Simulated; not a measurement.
# fcc Ni(111) / fcc Cu(111) interface, two mixed layers, 2x2: transmission and 2AR

Aim: the specific resistance of the fcc Ni(111) / fcc Cu(111) interface, two mixed layers, 2x2.

Method: plane-wave DFT, PBE, PAW files, collinear spin; ballistic transport by layer matching (Landauer), zero bias.

## (1) The structure

The cell holds 72 atoms: 36 Ni and 36 Cu. Cell: a = 5.048 Å, b = 5.048 Å, c = 37.113 Å, α = 90.0°, β = 90.0°, γ = 120.0°. It derives from Ni and Cu. Regions: Ni, 36 atoms (34 Ni and 2 Cu); Cu, 36 atoms (2 Ni and 34 Cu). The structure's axis is c.

## (2) Transmission: mixed layers, second draw

A second random filling shows the spread between draws.

input.yaml reads:

```yaml
crystal:
  lattice:
    - [5.0480070266, 0.0, 0.0]
    - [-2.5240035133, 4.3717023235, 0.0]
    - [0.0, 0.0, 37.1131905944]
  atoms:
    - { symbol: Ni, position: [0.0, 0.0, 0.026944598], spin: 1.0 }
    - { symbol: Ni, position: [0.0, 0.5, 0.026944598], spin: 1.0 }
    - { symbol: Ni, position: [0.5, 0.0, 0.026944598], spin: 1.0 }
    - { symbol: Ni, position: [0.5, 0.5, 0.026944598], spin: 1.0 }
    - { symbol: Ni, position: [0.1666666667, 0.3333333333, 0.0803775138], spin: 1.0 }
    - { symbol: Ni, position: [0.1666666667, 0.8333333333, 0.0803775138], spin: 1.0 }
    - { symbol: Ni, position: [0.6666666667, 0.3333333333, 0.0803775138], spin: 1.0 }
    - { symbol: Ni, position: [0.6666666667, 0.8333333333, 0.0803775138], spin: 1.0 }
    - { symbol: Ni, position: [0.3333333333, 0.1666666667, 0.1338104296], spin: 1.0 }
    - { symbol: Ni, position: [0.3333333333, 0.6666666667, 0.1338104296], spin: 1.0 }
    - { symbol: Ni, position: [0.8333333333, 0.1666666667, 0.1338104296], spin: 1.0 }
    - { symbol: Ni, position: [0.8333333333, 0.6666666667, 0.1338104296], spin: 1.0 }
    - { symbol: Ni, position: [0.0, 0.0, 0.1872433454], spin: 1.0 }
    - { symbol: Ni, position: [0.0, 0.5, 0.1872433454], spin: 1.0 }
    - { symbol: Ni, position: [0.5, 0.0, 0.1872433454], spin: 1.0 }
    - { symbol: Ni, position: [0.5, 0.5, 0.1872433454], spin: 1.0 }
    - { symbol: Ni, position: [0.1666666667, 0.3333333333, 0.2406762612], spin: 1.0 }
    - { symbol: Ni, position: [0.1666666667, 0.8333333333, 0.2406762612], spin: 1.0 }
    - { symbol: Ni, position: [0.6666666667, 0.3333333333, 0.2406762612], spin: 1.0 }
    - { symbol: Ni, position: [0.6666666667, 0.8333333333, 0.2406762612], spin: 1.0 }
    - { symbol: Ni, position: [0.3333333333, 0.1666666667, 0.294109177], spin: 1.0 }
    - { symbol: Ni, position: [0.3333333333, 0.6666666667, 0.294109177], spin: 1.0 }
    - { symbol: Ni, position: [0.8333333333, 0.1666666667, 0.294109177], spin: 1.0 }
    - { symbol: Ni, position: [0.8333333333, 0.6666666667, 0.294109177], spin: 1.0 }
    - { symbol: Ni, position: [0.0, 0.0, 0.3475420928], spin: 1.0 }
    - { symbol: Ni, position: [0.0, 0.5, 0.3475420928], spin: 1.0 }
    - { symbol: Ni, position: [0.5, 0.0, 0.3475420928], spin: 1.0 }
    - { symbol: Ni, position: [0.5, 0.5, 0.3475420928], spin: 1.0 }
    - { symbol: Ni, position: [0.1666666667, 0.3333333333, 0.4009750086], spin: 1.0 }
    - { symbol: Ni, position: [0.1666666667, 0.8333333333, 0.4009750086], spin: 1.0 }
    - { symbol: Ni, position: [0.6666666667, 0.3333333333, 0.4009750086], spin: 1.0 }
    - { symbol: Ni, position: [0.6666666667, 0.8333333333, 0.4009750086], spin: 1.0 }
    - { symbol: Ni, position: [0.3333333333, 0.1666666667, 0.4544079244], spin: 1.0 }
    - { symbol: Cu, position: [0.3333333333, 0.6666666667, 0.4544079244] }
    - { symbol: Cu, position: [0.8333333333, 0.1666666667, 0.4544079244] }
    - { symbol: Ni, position: [0.8333333333, 0.6666666667, 0.4544079244], spin: 1.0 }
    - { symbol: Ni, position: [0.0, 0.0, 0.50996348], spin: 1.0 }
    - { symbol: Cu, position: [0.0, 0.5, 0.50996348] }
    - { symbol: Cu, position: [0.5, 0.0, 0.50996348] }
    - { symbol: Ni, position: [0.5, 0.5, 0.50996348], spin: 1.0 }
    - { symbol: Cu, position: [0.1666666667, 0.3333333333, 0.5676416753] }
    - { symbol: Cu, position: [0.1666666667, 0.8333333333, 0.5676416753] }
    - { symbol: Cu, position: [0.6666666667, 0.3333333333, 0.5676416753] }
    - { symbol: Cu, position: [0.6666666667, 0.8333333333, 0.5676416753] }
    - { symbol: Cu, position: [0.3333333333, 0.1666666667, 0.6253198706] }
    - { symbol: Cu, position: [0.3333333333, 0.6666666667, 0.6253198706] }
    - { symbol: Cu, position: [0.8333333333, 0.1666666667, 0.6253198706] }
    - { symbol: Cu, position: [0.8333333333, 0.6666666667, 0.6253198706] }
    - { symbol: Cu, position: [0.0, 0.0, 0.6829980659] }
    - { symbol: Cu, position: [0.0, 0.5, 0.6829980659] }
    - { symbol: Cu, position: [0.5, 0.0, 0.6829980659] }
    - { symbol: Cu, position: [0.5, 0.5, 0.6829980659] }
    - { symbol: Cu, position: [0.1666666667, 0.3333333333, 0.7406762612] }
    - { symbol: Cu, position: [0.1666666667, 0.8333333333, 0.7406762612] }
    - { symbol: Cu, position: [0.6666666667, 0.3333333333, 0.7406762612] }
    - { symbol: Cu, position: [0.6666666667, 0.8333333333, 0.7406762612] }
    - { symbol: Cu, position: [0.3333333333, 0.1666666667, 0.7983544565] }
    - { symbol: Cu, position: [0.3333333333, 0.6666666667, 0.7983544565] }
    - { symbol: Cu, position: [0.8333333333, 0.1666666667, 0.7983544565] }
    - { symbol: Cu, position: [0.8333333333, 0.6666666667, 0.7983544565] }
    - { symbol: Cu, position: [0.0, 0.0, 0.8560326518] }
    - { symbol: Cu, position: [0.0, 0.5, 0.8560326518] }
    - { symbol: Cu, position: [0.5, 0.0, 0.8560326518] }
    - { symbol: Cu, position: [0.5, 0.5, 0.8560326518] }
    - { symbol: Cu, position: [0.1666666667, 0.3333333333, 0.9137108471] }
    - { symbol: Cu, position: [0.1666666667, 0.8333333333, 0.9137108471] }
    - { symbol: Cu, position: [0.6666666667, 0.3333333333, 0.9137108471] }
    - { symbol: Cu, position: [0.6666666667, 0.8333333333, 0.9137108471] }
    - { symbol: Cu, position: [0.3333333333, 0.1666666667, 0.9713890424] }
    - { symbol: Cu, position: [0.3333333333, 0.6666666667, 0.9713890424] }
    - { symbol: Cu, position: [0.8333333333, 0.1666666667, 0.9713890424] }
    - { symbol: Cu, position: [0.8333333333, 0.6666666667, 0.9713890424] }
magnetization:
  spin_polarized: true
kpoints:
  mp_grid: { grid: [6, 6, 1] }
hamiltonian:
  xc: pbe
scf:
  occupations: { method: fermi_dirac, width: 0.1 }
output:
  transmission:
    leads: [[12, 16], [52, 56]]
    kmesh: [18, 18]
    e_range: [-0.06, 0.06]
    de: 0.04
  write_potential: true
  write_density: true
  volumetric_format: npy
```

Run with:

```
> dft run input.yaml --threads 4 --pin off --max-ram 15360MiB --backend cpu --events-out ev --progress --plain --runs-dir out
```

Numbers of over 12 decimals in the logs are rounded to 6 here.

Output:

```text
Engine: dft, aarch64-unknown-linux-gnu
Pseudopotentials: kind: paw
Pseudopotential: Ni, paw, valence charge 18, recommended cutoff 420 eV (normal), Ni.paw
Pseudopotential: Cu, paw, valence charge 19, recommended cutoff 420 eV (normal), Cu.paw
Functional definition: PBE
  parameter kappa = 0.804
  parameter beta = 0.066725
  exchange = pbe_x(kappa = kappa, mu = beta*pi^2/3)
  correlation = pbe_c(beta = beta)
Crystal: 72 atoms, lattice volume = 819.028 Å³
Basis set: ecut = 420 eV, 16115 PW (Γ)
Bands: 821, of which v1, the nominal top of the filled ones, is band 666 counted from 1 (665 counted from 0)
Symmetry: 4 space group operations
Space group: Pm (ITA 6), of the structure as read, at distance tolerance 9.4e-5 Å
Magnetic group: BNS 6.18 (UNI 25), of the structure as read, at distance tolerance 9.4e-5 Å
k-points: 13 of 36 (time reversal used)
Non-local potential: Ni, projectors of the file, l = 0: 3, l = 1: 2, l = 2: 3, l = 3: 1
Non-local potential: Cu, projectors of the file, l = 0: 3, l = 1: 2, l = 2: 3, l = 3: 1
PAW form: soft (Blöchl's): semilocal exchange-correlation on the pseudo side does not see the compensation charge
PAW one-centre angular grid: Ni, 590 points (default); XC on 64 Gauss nodes
PAW one-centre angular grid: Cu, 590 points (default); XC on 64 Gauss nodes
Initial density: superposition of atomic densities (chi_scale 0.1, normalization cell)
Starting moments: Σ|m| = 36 μB on 36 of 72 sites
Initial wavefunctions: pseudopotential atomic-orbital guess
Functional: x = pbe(κ = 0.804, μ = 0.219515), c = pbe(β = 0.066725)
SCF iter   1: F=—  HF=-448726.527103 eV  |F-HF|=—  |Δ(HF+E_count)|=         —  Δρ=2.11e-1 (↑1.82e-1 ↓2.11e-1)  dr2=1.14e4  dr2_m=4.72e1  M=5.878 μB ∫|m|=6.871 μB  β_m=0.30  ethr=3.10e-3  ⟨swp⟩=11.7  Hψ=95486  notcnv=0  defer=2456
Mixer restart at iter 1: flushing history
preconditioner: auto → Kerker (q_TF=auto, 2.959 Å⁻¹)  [metal: Δε(μ)=0.001 eV  Ē_g=8.804 eV  σ=0.100 eV  W_gap=0.00  n_scr=388 (ndim 8)  ℏωp=35.7 eV  f_vac=0.000  D(μ)=137.19/eV (n_scr^D=2350)]
spin=Collinear: Kerker preconditioning applied to the charge; magnetization (m = ρ↑ − ρ↓) channel mixes plain (no charge-response kernel on spin).
SCF iter   2: F=—  HF=-448756.025266 eV  |F-HF|=—  |Δ(HF+E_count)|=    2.95e1  Δρ=5.29e-2 (↑5.10e-2 ↓5.29e-2)  dr2=2.09e2  dr2_m=6.13e-1  M=22.986 μB ∫|m|=24.793 μB  β_m=0.27  ethr=3.10e-3  ⟨swp⟩=3.0  Hψ=49457  notcnv=0  defer=2674
SCF iter   3: F=—  HF=-448728.791761 eV  |F-HF|=—  |Δ(HF+E_count)|=    2.72e1  Δρ=6.30e-2 (↑3.62e-2 ↓6.30e-2)  dr2=2.17e3  dr2_m=6.48e0  M=13.805 μB ∫|m|=15.421 μB  β_m=0.22  ethr=3.10e-3  ⟨swp⟩=3.0  Hψ=40360  notcnv=0  defer=2816  recentre
SCF iter   4: F=—  HF=-448737.318795 eV  |F-HF|=—  |Δ(HF+E_count)|=    8.53e0  Δρ=3.54e-2 (↑1.43e-2 ↓3.54e-2)  dr2=1.24e3  dr2_m=2.14e0  M=14.006 μB ∫|m|=15.916 μB  β_m=0.24  ethr=3.10e-3  ⟨swp⟩=2.0  Hψ=22234  notcnv=0  defer=2842
SCF iter   5: F=—  HF=-448738.976954 eV  |F-HF|=—  |Δ(HF+E_count)|=    1.66e0  Δρ=1.97e-2 (↑1.02e-2 ↓1.97e-2)  dr2=7.53e2  dr2_m=5.01e-1  M=13.265 μB ∫|m|=15.442 μB  β_m=0.25  ethr=3.10e-3  ⟨swp⟩=2.1  Hψ=22146  notcnv=0  defer=2869
SCF iter   6: F=—  HF=-448737.921972 eV  |F-HF|=—  |Δ(HF+E_count)|=    1.05e0  Δρ=1.23e-2 (↑1.17e-2 ↓1.23e-2)  dr2=2.77e2  dr2_m=1.78e-1  M=16.151 μB ∫|m|=18.351 μB  β_m=0.23  ethr=3.10e-3  ⟨swp⟩=2.0  Hψ=22109  notcnv=0  defer=2891
SCF iter   7: F=—  HF=-448736.788670 eV  |F-HF|=—  |Δ(HF+E_count)|=    1.13e0  Δρ=1.05e-2 (↑1.01e-2 ↓1.05e-2)  dr2=8.02e1  dr2_m=3.14e-1  M=18.635 μB ∫|m|=20.896 μB  β_m=0.31  ethr=3.10e-3  ⟨swp⟩=2.0  Hψ=22106  notcnv=0  defer=2894
SCF iter   8: F=—  HF=-448736.698589 eV  |F-HF|=—  |Δ(HF+E_count)|=   9.01e-2  Δρ=9.40e-3 (↑8.26e-3 ↓9.40e-3)  dr2=3.20e1  dr2_m=1.80e-1  M=19.348 μB ∫|m|=21.854 μB  β_m=0.35  ethr=3.10e-3  ⟨swp⟩=1.3  Hψ=21366  notcnv=0  defer=2894
[...]
SCF iter  29: F=—  HF=-448736.469154 eV  |F-HF|=—  |Δ(HF+E_count)|=   2.04e-9  Δρ=1.76e-6 (↑1.01e-6 ↓1.76e-6)  dr2=2.29e-7  dr2_m=1.58e-9  M=20.647 μB ∫|m|=23.684 μB  β_m=0.36  ethr=3.14e-12  ⟨swp⟩=1.1  Hψ=21348  notcnv=0  defer=2844
SCF iter  30: F=-448736.469154 eV  HF=-448736.469154 eV  |F-HF|=6.67e-8  |Δ(HF+E_count)|=   1.69e-9  Δρ=9.44e-7 (↑3.94e-7 ↓9.44e-7)  dr2=6.78e-8  dr2_m=7.43e-10  M=20.647 μB ∫|m|=23.684 μB  ethr=3.14e-12  ⟨swp⟩=35.7  Hψ=87321  notcnv=0
SCF 1 converged in 30 iterations: F = -448736.469154 eV  dr2 = 6.78e-8
[...]
transmission: 606 of 6006 steps passed
transmission: 1208 of 6006 steps passed
[...]
transmission: 6006 of 6006 steps passed
some or all of what a close reads of its open shells is tried by no SCF: some or all of their fillings by name were not asked, since the model of its bands would take too long in so large a cell. Whether a lower state lies along it is not known (a run that goes on reads the state that it goes on from)
SCF converged after 30 iterations
Magnetization: 20.6470 μB (676.3235 up, 655.6765 down)
Absolute magnetization: 23.7265 μB (∫|ρ↑−ρ↓|, with the PAW one-centre terms)
Spin contamination: 0.8321 ħ² per cell (⟨S²⟩ above its minimum at these occupations)
Per-site moments (μB) at R_I (Å): [(0.502742, 1.015126), (0.502188, 1.015126), (0.502188, 1.015126), (0.502742, 1.015126), (0.666995, 1.015126), (0.667351, 1.015126), (0.667351, 1.015126), (0.666995, 1.015126), (0.684207, 1.015126), (0.684979, 1.015126), (0.684979, 1.015126), (0.684207, 1.015126), (0.681931, 1.015126), (0.682821, 1.015126), (0.682821, 1.015126), (0.681931, 1.015126), (0.686122, 1.015126), (0.680678,  [...]
Free energy (F): -448736.469154 eV
Harris-Foulkes:  -448736.469154 eV  (|F-HF|=6.67e-8)
Internal energy: -448734.077806 eV  (E = F + TS)
E sigma→0 (E₀):  -448735.273480 eV
Entropy (-TS):   -2.391348 eV (-33.213 meV/atom)
Fermi energy:    17.347533 eV
--- Per-component energies (eV) ---
  E_band       = -23245.498953
  E_kinetic    = 20954.692062
  E_local      = -271531.567125  (includes V_loc(G=0)·N_el)
  E_nonlocal   = 36918.402995
  E_hartree    = 116840.517778
  E_xc         = -6275.985440
  E_vxc        = -8096.010635  (∫ρ·V_xc dr)
  E_paw        = -118532.912811  (= ΣΔE_a)
  E_vpaw       = -35172.073888  (= ΣTr[D̂ρ^β])
  E_aug_tail   = 0.026689  (compensation charges beyond the density's cutoff)
  E_ewald      = -227107.251953
  E_smearing   = -2.391348  (= −TS)
  E_closure    = -0.000000  (closes the sum)
  Σ components = -448736.469154   (vs F -448736.469154, Δ=0.00e0)
--- Band table (eV; the first three rows and the last of 26) ---
  k-point 0 ↑: bands = [... 662 lower, 16.9644, 16.9649, 16.9657, 16.9728, 17.0313, 17.0785, 17.1123, 17.1747, ... 151 higher]
  k-point 1 ↑: bands = [... 662 lower, 16.8637, 16.8758, 16.8884, 16.9211, 16.9322, 17.0123, 17.0273, 17.0435, ... 151 higher]
  k-point 2 ↑: bands = [... 662 lower, 16.8085, 16.8182, 16.8320, 16.8492, 16.8587, 16.8798, 16.8867, 16.9641, ... 151 higher]
  k-point 12 ↓: bands = [... 662 lower, 17.4626, 17.5128, 17.5203, 17.5354, 17.5383, 17.5442, 17.5467, 17.5537, ... 151 higher]
--- Transmission ---
  basis      : 199 plane waves across, 33 finite elements along
  points     : 91, standing for a mesh of 18 x 18
  energies   : 4 from -0.060000 to 0.060000 eV about the Fermi level, 0.040000 eV apart; the leads are filled to 0.000000 eV, and channels, transmission and decay are at -0.020000 eV
  crystal 0  : Ni4, at the sites [12, 16], period 1.9831 Å, over 15.86 Å; its Hamiltonian steps by up to 2.8 meV
    offset         : up to 0.0000 Å between an atom of the period and one for which it stands
    channels       : 2.604938e0 up, 6.993827e0 down
    conductance    : none, the energies end too early or step too widely for 300 K: set another output.transmission.e_range or a lower de, or, where they end at an eighth of basis.ecutwfc, a higher one
  crystal 1  : Cu4, at the sites [52, 56], period 2.1406 Å, over 17.12 Å; its Hamiltonian steps by up to 4.7 meV
    offset         : up to 0.0000 Å between an atom of the period and one for which it stands
    channels       : 3.046296e0 up, 3.046296e0 down
    conductance    : none, the energies end too early or step too widely for 300 K: set another output.transmission.e_range or a lower de, or, where they end at an eighth of basis.ecutwfc, a higher one
  junction   : crystal 0 to crystal 1, 8.63 to 27.12 Å
    transmission   : 2.315756e0 up, 2.336383e0 down
    conductance    : none, the energies end too early or step too widely for 300 K: set another output.transmission.e_range or a lower de, or, where they end at an eighth of basis.ecutwfc, a higher one
```

It took 1.9 h on 4 threads of Arm Neoverse V1, shared host; peak memory 9 GiB; 7.2 h of CPU time.

In the SCF lines HF is the Harris–Foulkes energy and dr2 the Hartree energy of the density residual, in eV; the loop may stop once dr2 is under the threshold and the program's other checks hold. Hψ counts applications of the Hamiltonian.

This step gave:

- free energy: -448736.4692 eV
- energy at zero smearing: -448735.2735 eV
- Fermi energy: 17.35 eV
- magnetization: 20.65 μB
- absolute magnetization: 23.73 μB
- cell area: 22.07 Å²
- transmission, spin up: 2.316
- transmission, spin down: 2.336
- open channels, spin up: 2.605
- open channels, upper lead, spin up: 3.046
- open channels, spin down: 6.994
- open channels, upper lead, spin down: 3.046
- step of the lead's potential: 2.8 meV
- step of the upper lead's potential: 4.7 meV

Per spin. Table of transmission, zone mean by energy, zero at the Fermi level:

| energy (eV) | T up | T down |
| --- | --- | --- |
| -0.0600 | 2.27 | 2.34 |
| -0.0200 | 2.32 | 2.34 |
| 0.0200 | 2.37 | 2.35 |
| 0.0600 | 2.40 | 2.38 |

Per spin. The open channels, zone mean by energy, zero at the Fermi level:

| energy (eV) | lead up | upper lead up | lead down | upper lead down |
| --- | --- | --- | --- | --- |
| -0.0600 | 2.57 | 3.05 | 6.90 | 3.05 |
| -0.0200 | 2.60 | 3.05 | 6.99 | 3.05 |
| 0.0200 | 2.68 | 3.08 | 7.40 | 3.08 |
| 0.0600 | 2.68 | 3.06 | 7.78 | 3.06 |

Transmission over k1 and k2. At -0.0200 eV from the Fermi level (the log's summary may quote the solved energy on the other side of it), spin up.

Ten even steps from '0' (0.96) to '9' (2.97):
```
444499955555999994
444479975555999999
944448994555999999
997444994458999999
999843151349999999
999991044028999999
557995405044898555
555441459944245555
555543009990034555
555554244995414455
555589844050459975
999999982044019999
999999994315134899
999999985449944479
999999955549984444
499999955557997444
449999955555999444
444999955555999944
```
Columns: k1 (b1) from -0.5 to 0.444; rows upwards: k2 (b2) from -0.5 to 0.444.

Open channels over k1 and k2. At -0.0200 eV from the Fermi level (the log's summary may quote the solved energy on the other side of it), spin up.

Values, 12 rows by 16 columns, each cell a mean:
```
2.00 2.00 2.00 2.44 3.00 3.00 2.48 2.04 2.00 2.00 2.33 3.00 3.00 3.00 3.00 2.41
2.59 2.00 2.00 2.15 2.70 3.00 3.00 2.11 2.00 2.00 2.33 3.00 3.00 3.00 3.00 3.00
3.00 3.00 2.78 2.19 2.00 2.67 3.00 2.41 2.00 2.22 3.00 3.00 3.00 3.00 3.00 3.00
3.00 3.00 3.00 2.85 2.67 2.44 2.85 3.00 2.07 2.74 3.00 3.00 3.00 3.00 3.00 3.00
2.00 2.15 2.67 2.67 2.85 3.00 2.48 3.22 2.70 3.00 3.00 2.85 2.67 2.22 2.00 2.00
2.00 2.00 2.00 2.00 2.19 2.33 2.33 3.81 3.96 3.37 2.33 2.19 2.00 2.00 2.00 2.00
2.00 2.00 2.00 2.15 2.33 2.78 3.00 3.00 3.37 3.44 2.78 3.00 2.63 2.33 2.33 2.04
2.67 2.67 2.67 2.81 3.00 3.00 3.00 3.00 2.11 2.93 2.56 2.63 3.00 3.00 3.00 2.70
3.00 3.00 3.00 3.00 3.00 3.00 3.00 2.11 2.07 2.74 3.00 2.56 2.00 2.44 2.93 3.00
3.00 3.00 3.00 3.00 3.00 3.00 2.48 2.04 2.00 2.22 3.00 2.85 2.30 2.00 2.26 2.33
2.07 2.74 3.00 3.00 3.00 3.00 2.22 2.00 2.00 2.15 2.78 3.00 3.00 2.33 2.00 2.00
2.00 2.07 2.56 3.00 3.00 3.00 2.22 2.00 2.00 2.00 2.33 3.00 3.00 2.78 2.15 2.00
```
Columns: k1 (b1) from -0.5 to 0.444; rows upwards: k2 (b2) from -0.5 to 0.444.

Transmission over k1 and k2. At -0.0200 eV from the Fermi level (the log's summary may quote the solved energy on the other side of it), spin down.

Ten even steps from '_' (0.91) to '@' (3.23):
```
##@@##########==++++++==%%%%########
####@@########==++**++==%%%%**######
######@@##**##--****++++%%%%%%%%####
########@@####++**##**++%%%%%%%%**##
%%####**##%%==--::****==%%%%%%%%%%%%
##########==::..::....**##%%%%%%%%%%
======--++--..--::....::**==++++====
++++++****::::::..____....****++++++
++++****##**....______....**##****++
++++++++****....____..::::::****++++
======++++==**::....::--..--++--====
##%%%%%%%%%%##**....::..::==########
%%%%%%%%%%%%%%==****::--==%%##**####
####**%%%%%%%%++**##**++####@@######
######%%%%%%%%++++****--##**##@@####
########**%%%%==++**++==########@@##
##########%%%%==++++++==##########@@
@@########%%##==++++++==##%%########
```
Columns: k1 (b1) from -0.5 to 0.444; rows upwards: k2 (b2) from -0.5 to 0.444.

Nearest the Fermi level spin up passes 2.32 of 2.60 channels of the lower lead and spin down 2.34 of 6.99.

## (3) Resistance: mixed layers, second draw

This step: plane-wave DFT, PBE, PAW files, collinear spin; ballistic transport by layer matching (Landauer), zero bias; specific resistance of one interface, 1/T less the mean of the leads' 1/N.

This step gave:

| Quantity | Value |
| --- | --- |
| area resistance | 0.3060 fΩ m² |
| T over the leads' mean channel count | 0.5854 |
| spin asymmetry γ | 0.4434 (R down - R up) / (R down + R up) |
| twice the interface resistance (2AR, or 2AR* for magnets) | 0.7617 fΩ m² |

2AR*, the mean of the two spins' resistances, is 0.762 fΩ m² here.

## (4) Summary of results

```json
{
 "2AR*, mixed layers, second draw": "0.762 fΩ m²",
 "spin asymmetry γ, mixed layers, second draw": "0.443"
}
```

**Reading.** One interface gives 2AR* = 0.762 fΩ m² (mixed layers, second draw). The formula assumes diffuse scattering between interfaces; layers sit on ideal sites at each metal's own atomic volume. One magnetic start was tried, and the two spins conduct in parallel without mixing. 1 further run is left out: refused by the program, or repeats without effect or without named leads.

[Logs are printed without paths, hosts, clocks, repeated set-up lines and the standing remarks that a program may print on its own settings, such as how far it seeks lower states.]

[Hosts, paths, dates, database ids (printed as entryN), source tags and the programs' standing remarks are cut or masked in the printed files.]
